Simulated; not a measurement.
# Screened interactions in LiFeF4 (Amm2)

How strongly is the local Coulomb interaction screened in LiFeF4 (Amm2)?

Method: non-magnetic LDA, then constrained RPA, plane waves, PAW.

## 1. Set-up

The structure is orthorhombic, space group Amm2 (No. 38). Conventional cell: a = 3.036 Å, b = 6.355 Å, c = 6.609 Å, α = 90.00°, β = 90.00°, γ = 90.00°. Nearest to Li lie 6 F at 2.04 to 2.17 Å. Nearest to Fe lie 6 F at 1.82 to 1.90 Å. Nearest to F lie 1 Fe at 1.82 Å and 2 Li at 2.04 Å. Nearest to F lie 2 Fe at 1.90 Å and 1 Li at 2.15 Å. F has 2 Fe at 1.90 Å and 1 Li at 2.17 Å nearest. Farther neighbours and most contacts between anions are not listed.

The cell is the Materials Project's (PBE, PBE+U or r2SCAN) relaxed one; the ions were relaxed with LDA. The default PAW set here is soft_2. Its files were made with PBE.

## 2. LDA bands and orbital weights

This step: DFT, LDA, plane waves, PAW.

File input.yaml:

```yaml
crystal:
  lattice:
    - [0.0, 2.14672978, -2.14672978]
    - [3.177492, -2.33680022, -2.33680022]
    - [-3.177492, -2.33680022, -2.33680022]
  atoms:
    - { symbol: Li, position: [0.5, 0.9970851538, 0.9970851538] }
    - { symbol: Fe, position: [0.0, 0.495994486, 0.495994486] }
    - { symbol: F, position: [0.0, 0.782564715, 0.2095588265] }
    - { symbol: F, position: [0.5, 0.3231166724, 0.3231166724] }
    - { symbol: F, position: [0.0, 0.2095588265, 0.782564715] }
    - { symbol: F, position: [0.5, 0.6686728063, 0.6686728063] }
kpoints:
  mp_grid: { grid: [12, 8, 8] }
  band_path:
    path:
      - [[0.0, 0.0, 0.0], [0.0, 0.5, 0.5], [0.0, 0.51888093, 0.48111907]]
      - [[0.0, 0.48111907, -0.48111907], [0.0, 0.0, 0.0], [0.5, 0.0, 0.0], [0.5, 0.48111907, -0.48111907]]
      - [[0.5, 0.51888093, 0.48111907], [0.5, 0.5, 0.5], [0.0, 0.5, 0.5]]
      - [[0.0, 0.0, 0.0], [0.0, 0.5, 0.0], [0.5, 0.5, 0.0], [0.5, 0.0, 0.0], [0.5, 0.5, 0.5]]
    npoints: 10
hamiltonian:
  xc: lda
scf:
  occupations: { method: gaussian, width: 0.08 }
  n_extra_bands: 19
  max_iter: 150
output:
  eigenvalues: true
  forces: true
  stress: true
  fatbands: true
  write_density: true
  write_potential: true
  elf: true
  volumetric_format: npy
```

On the command line:

```bash
$ dft run input.yaml --threads 4 --pin off --max-ram 9216MiB --backend cpu --events-out ev --progress --plain --runs-dir out
```

Numbers of over 12 decimals in the logs are rounded to 6 here.

The log of the run:

```text
scf.n_extra_bands = 19 over 24 filled bands (N_el = 47.0): the run solves 43 bands
Engine: dft, aarch64-unknown-linux-gnu
Pseudopotentials: kind: paw
Pseudopotential: Li, paw, valence charge 3, recommended cutoff 420 eV (normal), Li.paw
Pseudopotential: Fe, paw, valence charge 16, recommended cutoff 420 eV (normal), Fe.paw
Pseudopotential: F, paw, valence charge 7, recommended cutoff 420 eV (normal), F.paw
Functional definition: SPW92
  exchange = slater_x
  correlation = pw_c
Crystal: 6 atoms, lattice volume = 63.759 Å³
Basis set: ecut = 420 eV, 1235 PW (Γ)
Bands: 43, of which v1, the nominal top of the filled ones, is band 24 counted from 1 (23 counted from 0)
Symmetry: 4 space group operations
Space group: Amm2 (ITA 38), of the structure as read, at distance tolerance 4.0e-5 Å
k-points: 147 of 768 (time reversal used)
Non-local potential: Li, projectors of the file, l = 0: 3, l = 1: 2, l = 2: 1
Non-local potential: Fe, projectors of the file, l = 0: 3, l = 1: 2, l = 2: 3, l = 3: 1
Non-local potential: F, projectors of the file, l = 0: 2, l = 1: 2, l = 2: 1
PAW form: soft (Blöchl's): semilocal exchange-correlation on the pseudo side does not see the compensation charge
PAW frozen core: Fe, regenerated for the run's functional, and the local potential with it (the file was generated under x = pbe(κ = 0.804, μ = 0.219515), c = pbe(β = 0.066725))
PAW frozen core: F, regenerated for the run's functional, and the local potential with it (the file was generated under x = pbe(κ = 0.804, μ = 0.219515), c = pbe(β = 0.066725))
PAW one-centre angular grid: Li, 110 points (default); XC on 64 Gauss nodes
PAW one-centre angular grid: Fe, 590 points (default); XC on 64 Gauss nodes
PAW one-centre angular grid: F, 110 points (default); XC on 64 Gauss nodes
Initial density: superposition of atomic densities (neutral atoms: chi_scale 0, normalization atom), corrected by the library's trained network
Initial wavefunctions: pseudopotential atomic-orbital guess
Functional: x = slater, c = lda
SCF iter   1: F=—  HF=-7798.817506 eV  |F-HF|=—  |Δ(HF+E_count)|=         —  Δρ=2.50e-2  dr2=2.74e-1  ethr=1.77e-3  ⟨swp⟩=5.3  Hψ=26674  notcnv=0  defer=964
preconditioner: auto → LDOS  [metal: Δε(μ)=0.004 eV  Ē_g=22.306 eV  σ=0.080 eV  W_gap=0.03  n_scr=18 (ndim 8)  ℏωp=28.3 eV  f_vac=0.142  D(μ)=9.40/eV (n_scr^D=152)  β→1.0]
SCF iter   2: F=—  HF=-7798.772142 eV  |F-HF|=—  |Δ(HF+E_count)|=   4.54e-2  Δρ=2.43e-2  dr2=1.23e-1  ethr=5.84e-4  ⟨swp⟩=2.1  Hψ=11062  notcnv=0  defer=1999
SCF iter   3: F=—  HF=-7798.766411 eV  |F-HF|=—  |Δ(HF+E_count)|=   5.73e-3  Δρ=3.33e-2  dr2=1.66e-1  ethr=2.62e-4  ⟨swp⟩=2.2  Hψ=8439  notcnv=0  defer=1999
SCF iter   4: F=—  HF=-7798.739969 eV  |F-HF|=—  |Δ(HF+E_count)|=   2.64e-2  Δρ=7.66e-3  dr2=1.67e-2  ethr=2.62e-4  ⟨swp⟩=1.1  Hψ=6123  notcnv=0  defer=1997
SCF iter   5: F=—  HF=-7798.738699 eV  |F-HF|=—  |Δ(HF+E_count)|=   1.27e-3  Δρ=4.77e-3  dr2=1.08e-2  ethr=3.55e-5  ⟨swp⟩=2.0  Hψ=5167  notcnv=0  defer=1994
SCF iter   6: F=—  HF=-7798.737845 eV  |F-HF|=—  |Δ(HF+E_count)|=   8.55e-4  Δρ=3.01e-3  dr2=5.27e-3  ethr=2.29e-5  ⟨swp⟩=1.0  Hψ=4325  notcnv=0  defer=1994
SCF iter   7: F=—  HF=-7798.737135 eV  |F-HF|=—  |Δ(HF+E_count)|=   7.10e-4  Δρ=1.29e-3  dr2=1.01e-3  ethr=1.12e-5  ⟨swp⟩=1.0  Hψ=4534  notcnv=0  defer=1994
SCF iter   8: F=—  HF=-7798.736983 eV  |F-HF|=—  |Δ(HF+E_count)|=   1.53e-4  Δρ=3.60e-4  dr2=7.66e-5  ethr=2.15e-6  ⟨swp⟩=1.9  Hψ=5145  notcnv=0  defer=1994
SCF iter   9: F=—  HF=-7798.736972 eV  |F-HF|=—  |Δ(HF+E_count)|=   1.03e-5  Δρ=1.93e-4  dr2=1.89e-5  ethr=1.63e-7  ⟨swp⟩=1.0  Hψ=4462  notcnv=0  defer=1994
SCF iter  10: F=—  HF=-7798.736968 eV  |F-HF|=—  |Δ(HF+E_count)|=   4.14e-6  Δρ=9.19e-5  dr2=3.94e-6  ethr=4.01e-8  ⟨swp⟩=1.9  Hψ=5373  notcnv=0  defer=1994
SCF iter  11: F=-7798.736967 eV  HF=-7798.736967 eV  |F-HF|=9.58e-8  |Δ(HF+E_count)|=   8.22e-7  Δρ=1.64e-5  dr2=9.40e-8  ethr=2.13e-10  ⟨swp⟩=13.8  Hψ=47995  notcnv=0
SCF 1 converged in 11 iterations: F = -7798.736967 eV  dr2 = 9.40e-8
  greatest PAW one-centre occupation: 1.000 electrons in one spin orbital (limit 2), on the Fe atom at site 1 (counted from 0), in its partial waves of l = 1
NSCF: frozen V_eff on 114 k-points
SCF converged after 11 iterations
Free energy (F): -7798.736967 eV
Harris-Foulkes:  -7798.736967 eV  (|F-HF|=9.58e-8)
Internal energy: -7798.706442 eV  (E = F + TS)
E sigma→0 (E₀):  -7798.721704 eV
Entropy (-TS):   -0.030526 eV (-5.088 meV/atom)
Fermi energy:    4.485329 eV
--- Per-component energies (eV) ---
  E_band       = -670.292092
  E_kinetic    = 1184.069924
  E_local      = -6047.973830  (includes V_loc(G=0)·N_el)
  E_nonlocal   = 492.798314
  E_hartree    = 2417.822230
  E_xc         = -436.192932
  E_vxc        = -564.664542  (∫ρ·V_xc dr)
  E_paw        = -2069.698073  (= ΣΔE_a)
  E_vpaw       = -570.153289  (= ΣTr[D̂ρ^β])
  E_aug_tail   = 0.008810  (compensation charges beyond the density's cutoff)
  E_ewald      = -3340.395428
  E_core_change = 0.854543  (= ΣΔE_core)
  E_smearing   = -0.030526  (= −TS)
  E_closure    = 0.000000  (closes the sum)
  Σ components = -7798.736967   (vs F -7798.736967, Δ=0.00e0)
--- Forces (eV/Å), atoms counted from 1 ---
  atom   1  Li     0.00000000     0.00466019     0.00466019
  atom   2  Fe     0.00000000     0.00061699     0.00061699
  atom   3  F      0.00752948    -0.00034188    -0.00034188
  atom   4  F      0.00000000    -0.02556546    -0.02556546
  atom   5  F     -0.00752948    -0.00034188    -0.00034188
  atom   6  F      0.00000000     0.02097668     0.02097668
  max |Σ_I F_I| component: 4.64e-6 eV/Å
--- Stress (GPa, compression-positive) ---
       -8.924588       0.000000       0.000000
        0.000000     -10.118741       5.820392
        0.000000       5.820392     -10.118741
  P = ⅓ Tr σ = -9.7207 GPa (-97.207 kbar)
--- Band table (eV; the first three rows and the last of 147) ---
  k-point 0: bands = [... 20 lower, 1.5452, 4.1151, 4.2555, 4.5404, 6.1245, 6.1441, 9.7673, 13.6121, ... 15 higher]
  k-point 1: bands = [... 20 lower, 1.5200, 4.1194, 4.2479, 4.5400, 6.1243, 6.1523, 9.9338, 13.5590, ... 15 higher]
  k-point 2: bands = [... 20 lower, 1.4451, 4.1291, 4.2290, 4.5360, 6.1240, 6.1716, 10.3905, 13.2271, ... 15 higher]
  k-point 146: bands = [... 20 lower, 1.2076, 3.9385, 4.2268, 4.4194, 5.1202, 6.2450, 14.7338, 15.0829, ... 15 higher]
```

It took 20 s on 4 threads of Arm Neoverse V1, shared host; peak memory 0.62 GiB; 78 s of CPU time.

Numbers from this step:

- pressure: -9.721 GPa

Electronic bands along the path, in eV, zero at the Fermi level:

| point | band 20 | band 21 | band 22 | band 23 | band 24 | band 25 | band 26 | band 27 |
| --- | --- | --- | --- | --- | --- | --- | --- | --- |
| Γ | -3.11 | -2.94 | -0.37 | -0.23 | 0.06 | 1.64 | 1.66 | 5.28 |
| halfway | -3.38 | -3.08 | -0.36 | -0.22 | 0.10 | 1.49 | 1.64 | 6.43 |
| Y | -3.44 | -3.24 | -0.34 | -0.22 | 0.15 | 1.33 | 1.63 | 8.38 |
| halfway | -3.44 | -3.24 | -0.34 | -0.22 | 0.15 | 1.33 | 1.63 | 8.38 |
| C0 | -3.43 | -3.23 | -0.34 | -0.22 | 0.15 | 1.33 | 1.63 | 8.38 |
| jump to Σ0 | -3.43 | -3.23 | -0.34 | -0.22 | 0.15 | 1.33 | 1.63 | 8.38 |
| halfway | -3.19 | -3.08 | -0.34 | -0.28 | 0.06 | 1.64 | 1.71 | 6.44 |
| Γ | -3.11 | -2.94 | -0.37 | -0.23 | 0.06 | 1.64 | 1.66 | 5.28 |
| halfway | -3.32 | -3.22 | -0.28 | -0.07 | -0.06 | 0.99 | 1.55 | 6.65 |
| Z | -3.70 | -3.34 | -0.60 | -0.14 | 0.13 | 0.66 | 1.55 | 9.04 |
| halfway | -3.44 | -3.23 | -0.57 | -0.25 | 0.05 | 0.65 | 1.99 | 9.42 |
| A0 | -3.36 | -3.28 | -0.55 | -0.26 | -0.07 | 0.63 | 1.76 | 10.25 |
| jump to E0 | -3.36 | -3.28 | -0.55 | -0.26 | -0.07 | 0.63 | 1.76 | 10.25 |
| halfway | -3.36 | -3.28 | -0.55 | -0.26 | -0.07 | 0.63 | 1.76 | 10.25 |
| T | -3.36 | -3.28 | -0.55 | -0.26 | -0.07 | 0.63 | 1.76 | 10.25 |
| halfway | -3.35 | -3.26 | -0.25 | -0.20 | -0.05 | 1.04 | 1.51 | 9.15 |
| Y | -3.44 | -3.24 | -0.34 | -0.22 | 0.15 | 1.33 | 1.63 | 8.38 |
| jump to Γ | -3.11 | -2.94 | -0.37 | -0.23 | 0.06 | 1.64 | 1.66 | 5.28 |
| halfway | -3.24 | -3.04 | -0.36 | -0.26 | 0.05 | 1.64 | 1.69 | 5.91 |
| S | -3.21 | -3.19 | -0.34 | -0.28 | 0.04 | 1.64 | 1.71 | 7.06 |
| halfway | -3.39 | -3.31 | -0.28 | -0.14 | -0.10 | 1.01 | 1.82 | 8.25 |
| R | -3.42 | -3.26 | -0.57 | -0.24 | 0.02 | 0.69 | 2.00 | 9.52 |
| halfway | -3.55 | -3.31 | -0.58 | -0.19 | 0.08 | 0.67 | 1.78 | 9.22 |
| Z | -3.70 | -3.34 | -0.60 | -0.14 | 0.13 | 0.66 | 1.55 | 9.04 |
| halfway | -3.47 | -3.39 | -0.56 | -0.20 | 0.03 | 0.68 | 1.66 | 9.46 |
| T | -3.36 | -3.28 | -0.55 | -0.26 | -0.07 | 0.63 | 1.76 | 10.25 |

Of the projections kept (Fe 3d, F 2p), the largest for each band there; the rest of the weight can lie on other orbitals:

| point | band 20 | band 21 | band 22 | band 23 | band 24 | band 25 | band 26 | band 27 |
| --- | --- | --- | --- | --- | --- | --- | --- | --- |
| Γ | F 2p 1.00 | F 2p 0.99 | Fe 3d 0.88 | Fe 3d 0.81 | Fe 3d 0.81 | Fe 3d 0.67 | Fe 3d 0.65 | Fe 3d 0.01 |
| Y | F 2p 0.99 | F 2p 0.98 | Fe 3d 0.88 | Fe 3d 0.81 | Fe 3d 0.78 | Fe 3d 0.69 | Fe 3d 0.67 | F 2p 0.01 |
| C0 | F 2p 0.99 | F 2p 0.98 | Fe 3d 0.88 | Fe 3d 0.81 | Fe 3d 0.78 | Fe 3d 0.69 | Fe 3d 0.67 | F 2p 0.01 |
| Σ0 | F 2p 0.99 | F 2p 0.98 | Fe 3d 0.88 | Fe 3d 0.81 | Fe 3d 0.78 | Fe 3d 0.69 | Fe 3d 0.67 | F 2p 0.01 |
| Γ | F 2p 1.00 | F 2p 0.99 | Fe 3d 0.88 | Fe 3d 0.81 | Fe 3d 0.81 | Fe 3d 0.67 | Fe 3d 0.65 | Fe 3d 0.01 |
| Z | F 2p 0.99 | F 2p 1.00 | Fe 3d 0.99 | Fe 3d 0.79 | Fe 3d 0.77 | Fe 3d 0.77 | Fe 3d 0.68 | F 2p 0.07 |

ELF in the ac plane of the conventional cell at fractional y = 0.000, with atoms of Li and Fe and F within 0.2 Å of it. It is the smooth field of the valence electrons, not physical close to the nuclei.

Values in units of 1e-1, 24 rows by 14 columns, each cell a mean:
```
0.3 0.3 0.2 0.2 1.7 6.1 9.3 9.7 9.0 5.1 1.0 0.2 0.3 0.3
0.3 0.3 0.2 0.1 0.5 2.4 5.0 6.0 4.5 1.9 0.3 0.1 0.2 0.3
0.2 0.2 0.1 0.1 0.1 0.2 0.6 0.8 0.5 0.2 0.1 0.1 0.2 0.2
0.1 0.1 0.1 0.3 0.9 1.8 2.5 2.7 2.4 1.6 0.7 0.3 0.1 0.1
0.1 0.2 0.4 1.5 3.5 5.2 6.4 6.7 6.2 5.0 2.9 1.2 0.4 0.1
0.2 0.4 1.2 3.3 5.9 7.4 8.1 8.2 8.0 7.2 5.3 2.7 0.9 0.3
0.7 0.8 1.9 4.7 7.1 7.7 7.5 7.1 7.6 7.7 6.6 3.9 1.6 0.7
1.5 1.2 2.0 4.9 7.3 7.4 6.3 5.3 6.5 7.6 6.9 4.1 1.7 1.2
3.0 1.9 1.5 4.0 7.0 7.6 6.6 5.8 6.8 7.7 6.5 3.1 1.5 2.1
5.3 3.5 1.6 1.8 4.6 6.8 7.4 7.4 7.4 6.6 3.8 1.5 1.9 3.9
7.1 5.6 3.4 1.9 2.0 3.5 4.6 4.9 4.5 3.2 1.8 2.1 3.8 6.0
8.4 7.5 5.8 3.4 1.6 1.1 1.3 1.4 1.2 1.1 1.9 4.0 6.1 7.8
8.0 7.0 5.0 2.9 1.6 1.7 2.3 2.5 2.2 1.6 1.8 3.4 5.4 7.3
6.3 4.6 2.4 1.5 2.9 5.0 6.2 6.4 6.1 4.6 2.4 1.6 2.8 5.1
4.5 2.8 1.4 2.6 5.8 7.5 7.5 7.1 7.5 7.4 5.1 2.0 1.6 3.2
2.2 1.5 1.7 4.6 7.3 7.5 6.2 5.1 6.5 7.6 6.9 3.7 1.5 1.6
1.1 1.0 2.0 4.9 7.2 7.5 6.6 5.9 6.8 7.6 6.9 4.2 1.7 1.0
0.5 0.6 1.7 4.3 6.8 7.8 8.0 7.9 8.0 7.7 6.3 3.6 1.4 0.6
0.2 0.3 0.8 2.6 5.1 6.8 7.7 7.9 7.6 6.6 4.5 2.0 0.7 0.2
0.1 0.1 0.3 0.9 2.3 3.9 5.0 5.4 4.9 3.6 1.9 0.7 0.2 0.1
0.1 0.1 0.1 0.2 0.4 0.7 0.9 1.0 0.9 0.6 0.3 0.2 0.1 0.1
0.2 0.2 0.2 0.1 0.2 0.8 1.9 2.6 1.7 0.6 0.1 0.1 0.2 0.2
0.3 0.3 0.2 0.2 1.1 4.4 7.7 8.4 7.2 3.6 0.6 0.1 0.2 0.3
0.3 0.3 0.2 0.3 2.4 7.1 9.6 9.9 9.4 6.1 1.5 0.2 0.2 0.3
```
Columns run along a (3.0 Å), rows up along c (6.6 Å), edges of the conventional cell, whose origin can differ from the input's. Atoms in or near the plane, at fractional coordinates: Li at (0.50, 0.00), Fe at (0.00, 0.50), F at (0.50, 0.32), F at (0.50, 0.67).

Valence density in the ac plane of the conventional cell at fractional y = 0.000, with atoms of Li and Fe and F within 0.2 Å of it. It is the smooth field of the valence electrons, not physical close to the nuclei.

Values in e/Å³, 24 rows by 14 columns, each cell a mean:
```
 0  0  0  0  0  2  5  6  4  1  0  0  0  0
 0  0  0  0  0  0  1  2  1  0  0  0  0  0
 0  0  0  0  0  0  0  0  0  0  0  0  0  0
 0  0  0  0  0  0  0  0  0  0  0  0  0  0
 0  0  0  0  0  0  0  1  0  0  0  0  0  0
 0  0  0  0  0  1  2  2  2  1  0  0  0  0
 0  0  0  0  1  3  7  8  6  3  1  0  0  0
 0  0  0  1  2  5 10 13  9  4  1  0  0  0
 1  1  0  1  2  4  8 10  7  4  1  1  0  1
 4  3  1  1  1  2  3  3  3  2  1  1  1  3
16 11  4  1  1  1  1  1  1  1  1  2  5 12
31 21  9  3  1  0  0  0  0  0  1  4 11 24
26 17  8  2  1  0  0  0  0  0  1  3  9 19
10  7  3  1  1  1  1  2  1  1  1  1  3  7
 2  1  1  1  1  3  5  6  4  2  1  1  1  2
 0  0  0  1  2  5 10 12  9  4  1  1  0  0
 0  0  0  1  2  5  9 12  8  4  1  0  0  0
 0  0  0  0  1  2  4  6  4  2  1  0  0  0
 0  0  0  0  0  1  1  1  1  1  0  0  0  0
 0  0  0  0  0  0  0  0  0  0  0  0  0  0
 0  0  0  0  0  0  0  0  0  0  0  0  0  0
 0  0  0  0  0  0  0  0  0  0  0  0  0  0
 0  0  0  0  0  1  3  3  2  1  0  0  0  0
 0  0  0  0  0  2  6  8  5  2  0  0  0  0
```
Columns run along a (3.0 Å), rows up along c (6.6 Å), edges of the conventional cell, whose origin can differ from the input's. Atoms in or near the plane, at fractional coordinates: Li at (0.50, 0.00), Fe at (0.00, 0.50), F at (0.50, 0.32), F at (0.50, 0.67).

(Continued in part 2 of 2.)

[Paths, hosts, dates, memory and timing lines, banners, echoed tables and standing remarks are left out of the program output.]

[Logs are printed without paths, hosts, clocks, repeated set-up lines and the standing remarks that a program may print on its own settings, such as how far it seeks lower states.]

[Runs of the session that timed out or met a known fault of the program may be left out.]

[Hosts, paths, dates, database ids (printed as entryN), source tags and the programs' standing remarks are cut or masked in the printed files.]
